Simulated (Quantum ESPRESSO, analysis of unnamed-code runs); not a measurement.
## Vibrations at C_As in AlAs (F-43m) from displaced atoms (Quantum ESPRESSO)

Aim: the highest vibrational modes at C_As in AlAs (F-43m), charge −1, from forces under small displacements. Model: a cell of 64 host atoms with 1 As taken out and 1 C put in.

Program: Quantum ESPRESSO 7.5. Level of theory: Quantum ESPRESSO plane-wave DFT, LDA, GBRV 1.5 LDA potentials; relaxation and finite-displacement force constants of a defect supercell. Results are calculated unless marked as measured.

## Step 1: Set-up

The cell holds 64 atoms: 32 Al, 31 As and 1 C. Cell: a = 11.273 Å, b = 11.273 Å, c = 11.273 Å, α = 90.0°, β = 90.0°, γ = 90.0°. It derives from AlAs. Nearest the centre at fractional (0.375, 0.375, 0.375): C8 at 0.02 Å, Al34 at 2.42 Å, Al19 at 2.44 Å, Al57 at 2.45 Å, Al12 at 2.45 Å, As53 at 3.95 Å, As7 at 3.98 Å, As21 at 3.98 Å. The cell carries charge −1.

The host's cell was relaxed beforehand at this level; the supercell's shortest repeat is 11.3 Å, and it is sampled at the zone centre.

## Step 2: Relaxation

Harmonic modes want a structure without forces; the start is slightly displaced and has no symmetry.

pw.in

```
&CONTROL
  calculation = 'relax'
  prefix = 'pwscf'
  outdir = './tmp'
  pseudo_dir = './pseudo'
  tprnfor = .true.
  disk_io = 'low'
  nstep = 90
  forc_conv_thr = 0.00047
  etot_conv_thr = 0.0001
/
&SYSTEM
  ibrav = 0
  A = 11.27324103
  nat = 64
  ntyp = 3
  ecutwfc = 45
  ecutrho = 360
  nbnd = 136
  occupations = 'smearing'
  smearing = 'fd'
  degauss = 0.00073499
  tot_charge = -1
  nosym = .true.
/
&ELECTRONS
  conv_thr = 6d-08
  electron_maxstep = 100
  mixing_beta = 0.5
/
&IONS
  ion_dynamics = 'bfgs'
/
ATOMIC_SPECIES
Al    26.9815 al_lda_v1.uspp.F.UPF
As    74.9216 as_lda_v1.uspp.F.UPF
C     12.0110 c_lda_v1.2.uspp.F.UPF
CELL_PARAMETERS alat
   0.9999999996    0.0000000000    0.0000000000
   0.0000000000    0.0000000000   -0.9999999996
   0.0000000000    0.9999999996    0.0000000000
ATOMIC_POSITIONS alat
Al     0.0000016368    0.0003975062   -0.0003647636
Al    -0.0011850077    0.2493950220   -0.2513194695
Al     0.2500800260    0.2517832696   -0.0006549224
Al     0.2491744056    0.0006517762   -0.2495251316
As     0.1251402625    0.3737619335   -0.1250389220
As     0.1259251596    0.1232114089   -0.3756088963
As     0.3724702623    0.1232841610   -0.1274505841
C      0.3746871912    0.3733135552   -0.3746390597
Al     0.0002085706    0.4997512724   -0.0033487615
Al    -0.0007167764    0.7499354651   -0.2498492327
Al     0.2479640249    0.7493643086   -0.0013020023
Al     0.2489237736    0.5014116151   -0.2510744930
As     0.1249567271    0.8761767551   -0.1257765296
As     0.1248513711    0.6251469816   -0.3749151328
As     0.3733699595    0.6251013108   -0.1231919705
As     0.3729413931    0.8761434809   -0.3748411892
Al    -0.0008535306    0.0026617233   -0.4989857488
Al    -0.0015957552    0.2500991500   -0.7492326655
Al     0.2497488093    0.2509086697   -0.5000885067
Al     0.2508878292    0.0019140759   -0.7508990254
As     0.1252702930    0.3743835300   -0.6248306584
As     0.1234203373    0.1242291902   -0.8752610550
As     0.3761958811    0.1265238146   -0.6267610653
As     0.3739426610    0.3758607595   -0.8776510826
Al    -0.0006162867    0.4998705513   -0.4983274351
Al     0.0009173102    0.7495646146   -0.7504904211
Al     0.2496670938    0.7520271843   -0.5005695232
Al     0.2495959275    0.5004691493   -0.7501606950
As     0.1247374966    0.8735176391   -0.6250153300
As     0.1244097776    0.6265516313   -0.8741310102
As     0.3749678747    0.6258893372   -0.6254522249
As     0.3763999429    0.8749928151   -0.8742237601
Al     0.4982823572    0.0004612871   -0.0022462983
Al     0.4972918226    0.2495948677   -0.2511974296
Al     0.7502182858    0.2529868383   -0.0011066780
Al     0.7491697900    0.0002733073   -0.2493440040
As     0.6247652766    0.3747259921   -0.1240653136
As     0.6256917808    0.1236246069   -0.3751053573
As     0.8750469518    0.1235969190   -0.1246542621
As     0.8738584160    0.3762934168   -0.3747435351
Al     0.5001188296    0.4992135866   -0.0001578204
Al     0.4973418295    0.7484945664   -0.2495172109
Al     0.7471677613    0.7511264839   -0.0023233289
Al     0.7510069042    0.4988749945   -0.2489634864
As     0.6251742414    0.8729551109   -0.1233379020
As     0.6269183130    0.6249124408   -0.3753644686
As     0.8747872831    0.6237024772   -0.1235382374
As     0.8742776360    0.8749318865   -0.3760555478
Al     0.4991669566   -0.0017001213   -0.4983273628
Al     0.4997949733    0.2512852402   -0.7499822702
Al     0.7490760371    0.2495653175   -0.5007454346
Al     0.7500105899   -0.0004993242   -0.7503990709
As     0.6231656896    0.3739264231   -0.6227991364
As     0.6241068672    0.1235974391   -0.8745511584
As     0.8768724942    0.1230652977   -0.6252774557
As     0.8741590003    0.3726568146   -0.8740221175
Al     0.4999688057    0.5000950592   -0.5010010138
Al     0.5006051286    0.7492824190   -0.7501901445
Al     0.7485253650    0.7483818722   -0.4982229618
Al     0.7493252540    0.5003881052   -0.7500449607
As     0.6244130188    0.8743241146   -0.6241616216
As     0.6245983394    0.6247984912   -0.8749704320
As     0.8765654434    0.6259054771   -0.6244909177
As     0.8742501203    0.8731611735   -0.8737365698
K_POINTS gamma
```

The run is started by

```
OMP_NUM_THREADS=1 mpirun -n 4 pw.x -in pw.in > pw.out
```

Output:

```text
[shortened: banners, details of potentials and solvers, and blank lines are left out]
     gamma-point specific algorithms are used
     bravais-lattice index     =            0
     lattice parameter (alat)  =      21.3033  a.u.
     unit-cell volume          =    9668.1411 (a.u.)^3
     number of atoms/cell      =           64
     number of atomic types    =            3
     number of electrons       =       256.00
     number of Kohn-Sham states=          136
     kinetic-energy cutoff     =      45.0000  Ry
     charge density cutoff     =     360.0000  Ry
     scf convergence threshold =      6.0E-08
     mixing beta               =       0.5000
     number of iterations used =            8  plain     mixing
     energy convergence thresh.=      1.0E-04
     force convergence thresh. =      4.7E-04
     Exchange-correlation= SLA  PZ   NOGX NOGC
                           (   1   1   0   0   0   0   0)
     nstep                     =           90
     crystal axes: (cart. coord. in units of alat)
               a(1) = (   1.000000   0.000000   0.000000 )
               a(2) = (   0.000000   0.000000  -1.000000 )
               a(3) = (   0.000000   1.000000   0.000000 )
     PseudoPot. # 1 for Al read from file:
     al_lda_v1.uspp.F.UPF
     Pseudo is Ultrasoft + core correction, Zval =  3.0
[...]
PseudoPot. # 2 for As read from file:
     as_lda_v1.uspp.F.UPF
     Pseudo is Ultrasoft + core correction, Zval =  5.0
[...]
PseudoPot. # 3 for C  read from file:
     c_lda_v1.2.uspp.F.UPF
     Pseudo is Ultrasoft + core correction, Zval =  4.0
     atomic species   valence    mass     pseudopotential
     Al                3.00    26.98150     Al( 1.00)
     As                5.00    74.92160     As( 1.00)
     C                 4.00    12.01100     C ( 1.00)
     No symmetry found
     site n.     atom                  positions (alat units)
         1        Al     tau(   1) = (   0.0000016   0.0003975  -0.0003648  )
         2        Al     tau(   2) = (  -0.0011850   0.2493950  -0.2513195  )
         3        Al     tau(   3) = (   0.2500800   0.2517833  -0.0006549  )
         4        Al     tau(   4) = (   0.2491744   0.0006518  -0.2495251  )
[...]
number of k points=     1  Fermi-Dirac smearing, width (Ry)=  0.0007
                       cart. coord. in units 2pi/alat
        k(    1) = (   0.0000000   0.0000000   0.0000000), wk =   2.0000000
     Dense  grid:   557639 G-vectors     FFT dimensions: ( 135, 135, 135)
     Smooth grid:   197256 G-vectors     FFT dimensions: (  96,  96,  96)
     starting charge     254.9234, renormalised to     256.0000
     Self-consistent Calculation
     iteration #  1     ecut=    45.00 Ry     beta= 0.50
     total energy              =   -1458.51471799 Ry
     estimated scf accuracy    <       3.09688230 Ry
     iteration #  2     ecut=    45.00 Ry     beta= 0.50
     total energy              =   -1457.57284971 Ry
     estimated scf accuracy    <       9.57791319 Ry
     iteration #  3     ecut=    45.00 Ry     beta= 0.50
     total energy              =   -1459.20631304 Ry
     estimated scf accuracy    <       1.34129518 Ry
[...]
estimated scf accuracy    <       0.00034385 Ry
[... 124 further cycles ...]
     iteration #  6     ecut=    45.00 Ry     beta= 0.50
     total energy              =   -1459.47870456 Ry
     estimated scf accuracy    <          7.8E-09 Ry
     iteration #  7     ecut=    45.00 Ry     beta= 0.50
     total energy              =   -1459.47870456 Ry
     estimated scf accuracy    <          4.2E-09 Ry
     iteration #  8     ecut=    45.00 Ry     beta= 0.50
     End of self-consistent calculation
          k = 0.0000 0.0000 0.0000 ( 24659 PWs)   bands (ev):
    -7.2459  -6.4739  -6.4627  -6.4625  -6.4623  -6.4428  -6.4427  -5.9201
    -5.9198  -5.9194  -5.9052  -5.9044  -5.9043  -5.9042  -5.8824  -5.8822
    -5.8667  -5.8665  -5.8663  -5.7575  -5.7572  -5.7567  -5.6860  -5.2856
    -5.2695  -5.2694  -5.1911  -5.1911  -5.1908  -5.1632  -5.1631  -5.0524
[...]
the Fermi energy is     5.0417 ev
!    total energy              =   -1459.47870456 Ry
     estimated scf accuracy    <          5.0E-10 Ry
     smearing contrib. (-TS)   =      -0.00000000 Ry
     internal energy E=F+TS    =   -1459.47870456 Ry
     The total energy is F=E-TS. E is the sum of the following terms:
     one-electron contribution =     125.33298222 Ry
     hartree contribution      =      55.56964742 Ry
     xc contribution           =   -1105.18353720 Ry
     ewald contribution        =    -535.19779699 Ry
     convergence has been achieved in   8 iterations
     Forces acting on atoms (cartesian axes, Ry/au):
     atom    1 type  1   force =     0.00057394    0.00047162   -0.00058399
     atom    2 type  1   force =    -0.00012304    0.00018588    0.00016693
     atom    3 type  1   force =     0.00003929    0.00012499    0.00029846
     atom    4 type  1   force =     0.00019751   -0.00015180    0.00003169
[...]
Total force =     0.002360     Total SCF correction =     0.000043
     Energy error            =      4.4E-05 Ry
     Gradient error          =      5.8E-04 Ry/Bohr
     number of scf cycles    =  15
     number of bfgs steps    =  14
     energy             old  =   -1459.4786606134 Ry
     energy             new  =   -1459.4787045581 Ry
     CASE: energy            _new < energy            _old
     new trust radius        =       0.0027767230 bohr
     new conv_thr            =       0.0000000006 Ry
ATOMIC_POSITIONS (alat)
Al              -0.0004276821        0.0000767483        0.0000230101
Al               0.0016877437        0.2497905389       -0.2505210388
Al               0.2496217158        0.2501983854       -0.0025740526
Al               0.2494550434        0.0021335291       -0.2503268047
[...]
Self-consistent Calculation
     iteration #  1     ecut=    45.00 Ry     beta= 0.50
     total energy              =   -1459.47871418 Ry
     estimated scf accuracy    <       0.00000277 Ry
     iteration #  2     ecut=    45.00 Ry     beta= 0.50
     total energy              =   -1459.47871436 Ry
     estimated scf accuracy    <       0.00000227 Ry
     iteration #  3     ecut=    45.00 Ry     beta= 0.50
     total energy              =   -1459.47871486 Ry
     estimated scf accuracy    <       0.00000024 Ry
[...]
estimated scf accuracy    <       0.00000005 Ry
     iteration #  5     ecut=    45.00 Ry     beta= 0.50
     total energy              =   -1459.47871482 Ry
     estimated scf accuracy    <          3.5E-09 Ry
     iteration #  6     ecut=    45.00 Ry     beta= 0.50
     total energy              =   -1459.47871482 Ry
     estimated scf accuracy    <          1.9E-09 Ry
     iteration #  7     ecut=    45.00 Ry     beta= 0.50
     End of self-consistent calculation
          k = 0.0000 0.0000 0.0000 ( 24659 PWs)   bands (ev):
    -7.2458  -6.4720  -6.4626  -6.4625  -6.4623  -6.4437  -6.4436  -5.9204
    -5.9200  -5.9199  -5.9042  -5.9041  -5.9038  -5.9024  -5.8839  -5.8837
    -5.8670  -5.8667  -5.8666  -5.7572  -5.7568  -5.7564  -5.6868  -5.2850
    -5.2699  -5.2698  -5.1909  -5.1908  -5.1906  -5.1633  -5.1632  -5.0523
[...]
the Fermi energy is     5.0415 ev
!    total energy              =   -1459.47871482 Ry
     estimated scf accuracy    <          3.9E-10 Ry
     smearing contrib. (-TS)   =      -0.00000000 Ry
     internal energy E=F+TS    =   -1459.47871482 Ry
     The total energy is F=E-TS. E is the sum of the following terms:
     one-electron contribution =     125.32198502 Ry
     hartree contribution      =      55.57520898 Ry
     xc contribution           =   -1105.18378801 Ry
     ewald contribution        =    -535.19212081 Ry
     convergence has been achieved in   7 iterations
     Forces acting on atoms (cartesian axes, Ry/au):
     atom    1 type  1   force =     0.00037420    0.00023366   -0.00034590
     atom    2 type  1   force =    -0.00005527    0.00014197    0.00014769
     atom    3 type  1   force =     0.00001732    0.00003845    0.00027595
     atom    4 type  1   force =     0.00018422   -0.00014427    0.00001679
[...]
Total force =     0.001915     Total SCF correction =     0.000039
     Energy error            =      1.0E-05 Ry
     Gradient error          =      4.1E-04 Ry/Bohr
     bfgs converged in  16 scf cycles and  15 bfgs steps
     (criteria: energy <  1.0E-04 Ry, force <  4.7E-04 Ry/Bohr)
     End of BFGS Geometry Optimization
     Final energy             =   -1459.4787148244 Ry
Begin final coordinates
ATOMIC_POSITIONS (alat)
Al              -0.0004276821        0.0000767483        0.0000230101
Al               0.0016877437        0.2497905389       -0.2505210388
Al               0.2496217158        0.2501983854       -0.0025740526
Al               0.2494550434        0.0021335291       -0.2503268047
[...]
End final coordinates
   JOB DONE.
```

It took 14 min on 4 MPI ranks of Arm Neoverse V1, shared host; peak memory 3.1 GiB.

Relaxation path:

```tsv
step	energy less that of the first step (eV)
0	0.0000
1	-0.8420
2	-1.6117
3	-2.4939
4	-3.1161
5	-3.1923
6	-3.2909
7	-3.3833
8	-3.4143
9	-3.4210
10	-3.4271
11	-3.4304
12	-3.4311
13	-3.4317
14	-3.4323
15	-3.4324
```

The atoms that moved most (Å):

```tsv
atom	dx	dy	dz	length
Al57	-0.252	-0.250	0.259	0.439
Al12	0.255	-0.266	-0.239	0.439
Al19	0.249	0.238	0.247	0.424
Al34	-0.224	0.252	-0.237	0.412
As46	-0.098	-0.074	-0.016	0.124
As38	-0.084	0.085	0.023	0.122
As15	-0.011	-0.075	-0.091	0.118
As37	-0.075	-0.022	-0.082	0.114
```

From the first step to the last the energy fell by 3.432 eV, and the largest move was 0.44 Å (Al57 and 1 other atom alike).

## Step 3: Displaced atoms

Forces at +u and −u give one row of force constants by a central difference; the threshold is tighter, since small differences of forces are read.

5 atoms, the light atom and those nearest to it (C8, Al12, Al19, Al34 and Al57) are moved by ±0.015 Å along x, y and z, one at a time: 30 runs. The first:

pw.in

```
&CONTROL
  calculation = 'scf'
  prefix = 'pwscf'
  outdir = './tmp'
  pseudo_dir = './pseudo'
  tprnfor = .true.
  disk_io = 'low'
/
&SYSTEM
  ibrav = 0
  A = 11.27324103
  nat = 64
  ntyp = 3
  ecutwfc = 45
  ecutrho = 360
  nbnd = 136
  occupations = 'smearing'
  smearing = 'fd'
  degauss = 0.00073499
  tot_charge = -1
  nosym = .true.
/
&ELECTRONS
  conv_thr = 1d-09
  electron_maxstep = 100
  mixing_beta = 0.5
  startingpot = 'file'
  startingwfc = 'file'
/
ATOMIC_SPECIES
Al    26.9815 al_lda_v1.uspp.F.UPF
As    74.9216 as_lda_v1.uspp.F.UPF
C     12.0110 c_lda_v1.2.uspp.F.UPF
CELL_PARAMETERS alat
   0.9999999996    0.0000000000    0.0000000000
   0.0000000000    0.0000000000   -0.9999999996
   0.0000000000    0.9999999996    0.0000000000
ATOMIC_POSITIONS alat
Al    -0.0004276821    0.0000767483    0.0000230101
Al     0.0016877437    0.2497905389   -0.2505210388
[... 5 atom lines left out ...]
C      0.3759275446    0.3750410772   -0.3751912965
[... 3 atom lines left out ...]
Al     0.2715668714    0.4778541031   -0.2722324647
[... 6 atom lines left out ...]
Al     0.2717999569    0.2720445060   -0.4782040700
[... 14 atom lines left out ...]
Al     0.4774360261    0.2719299235   -0.2722467930
[... 11 atom lines left out ...]
As     0.6182326796    0.6183845857   -0.3767792670
[... 10 atom lines left out ...]
Al     0.4776102037    0.4779078147   -0.4780325770
[... 6 atom lines left out ...]
As     0.8743798763    0.8747143446   -0.8750404943
K_POINTS gamma
```

Output:

```text
[shortened: banners, details of potentials and solvers, and blank lines are left out]
[banner, memory and clock lines left out]
     gamma-point specific algorithms are used
     bravais-lattice index     =            0
     lattice parameter (alat)  =      21.3033  a.u.
     unit-cell volume          =    9668.1411 (a.u.)^3
     number of atoms/cell      =           64
     number of atomic types    =            3
     number of electrons       =       256.00
     number of Kohn-Sham states=          136
     kinetic-energy cutoff     =      45.0000  Ry
     charge density cutoff     =     360.0000  Ry
     scf convergence threshold =      1.0E-09
     mixing beta               =       0.5000
     number of iterations used =            8  plain     mixing
     Exchange-correlation= SLA  PZ   NOGX NOGC
                           (   1   1   0   0   0   0   0)
     crystal axes: (cart. coord. in units of alat)
               a(1) = (   1.000000   0.000000   0.000000 )
[...]
The initial density is read from file :
     ./tmp/pwscf.save/charge-density
     Self-consistent Calculation
     iteration #  1     ecut=    45.00 Ry     beta= 0.50
     total energy              =   -1459.47610616 Ry
     estimated scf accuracy    <       0.00863850 Ry
     iteration #  2     ecut=    45.00 Ry     beta= 0.50
[...]
total energy              =   -1459.47859925 Ry
     estimated scf accuracy    <          5.2E-09 Ry
     iteration # 11     ecut=    45.00 Ry     beta= 0.50
[...]
k = 0.0000 0.0000 0.0000 ( 24659 PWs)   bands (ev):
    -7.2458  -6.4720  -6.4627  -6.4625  -6.4622  -6.4437  -6.4436  -5.9205
[...]
the Fermi energy is     5.0416 ev
!    total energy              =   -1459.47859925 Ry
     estimated scf accuracy    <          9.0E-10 Ry
[...]
convergence has been achieved in  11 iterations
     Forces acting on atoms (cartesian axes, Ry/au):
     atom    1 type  1   force =     0.00033957    0.00024453   -0.00035691
[...]
Total force =     0.009706     Total SCF correction =     0.000055
```

It took 58 s on 4 MPI ranks; peak memory 2.7 GiB; 3.9 min of CPU time.

Force on C8 when it is itself moved (eV/Å):

```tsv
move	Fx	Fy	Fz
−x	0.2128	-0.0104	0.0059
+x	-0.2111	-0.0110	0.0068
−y	0.0012	0.2013	0.0064
+y	0.0006	-0.2226	0.0064
−z	0.0005	-0.0106	0.2184
+z	0.0014	-0.0107	-0.2056
```

The 30 runs took 30 min together.

## Step 4: The modes

The force constants among the moved atoms are symmetrised, corrected on the diagonal by the sum over all atoms, weighted by the masses and diagonalised.

Frequencies (cm⁻¹): 219, 219, 219, 267, 267, 267, 303, 303, 309, 309, 309, 404, 613, 614, 614.

The highest, neighbours within 1.3 cm⁻¹ together:

```tsv
mode (cm⁻¹)	modes	mostly on	share
613	3	C8	0.83
404	1	4 Al atoms	1.00
309	3	4 Al atoms	0.98
303	2	4 Al atoms	1.00
267	3	4 Al atoms	1.00
```

With one mass changed (modes that lie mostly on that atom and can be followed):

```tsv
atom	new mass (u)	mode (cm⁻¹)	with the new mass (cm⁻¹)	old over new
C8	13.003	614	595	1.033
C8	13.003	614	594	1.033
C8	13.003	613	593	1.033
```

## Step 5: Results

| Property | Result |
| --- | --- |
| atoms displaced | 5 |
| highest modes | 613 (3 modes), 404, 309 (3 modes), 303 (2 modes) cm⁻¹ |
| highest mode lies on | C8, share 0.83 |

The highest mode lies at 613 cm⁻¹, with a share of 0.83 on C8. In the relaxed cell the nearest neighbours of C8 are Al57 at 2.01 Å, Al12 at 2.01 Å and Al19 at 2.01 Å. A mass of 13.00 u on C8 moves the 614 cm⁻¹ mode to 595 cm⁻¹, a ratio of 1.033 against 1.040 for the atom alone on a fixed wall. The host's spectrum isn't part of this session; modes inside it are discrete here only because the other atoms are held. The runs told in this session's steps took 44 min of wall time together, on 4 MPI ranks. Limits: harmonic modes at zero temperature, one cell at the zone centre, and LDA's own bond lengths, which move frequencies by a few per cent; hydrogen in a bridge or a short hydrogen bond is strongly anharmonic, and modes on the outer displaced atoms depend on the cut.

[Logs are printed without paths, hosts, clocks, repeated set-up lines and the standing remarks that a program may print on its own settings, such as how far it seeks lower states.]

[Hosts, paths, dates, database ids (printed as entryN), source tags and the programs' standing remarks are cut or masked in the printed files.]
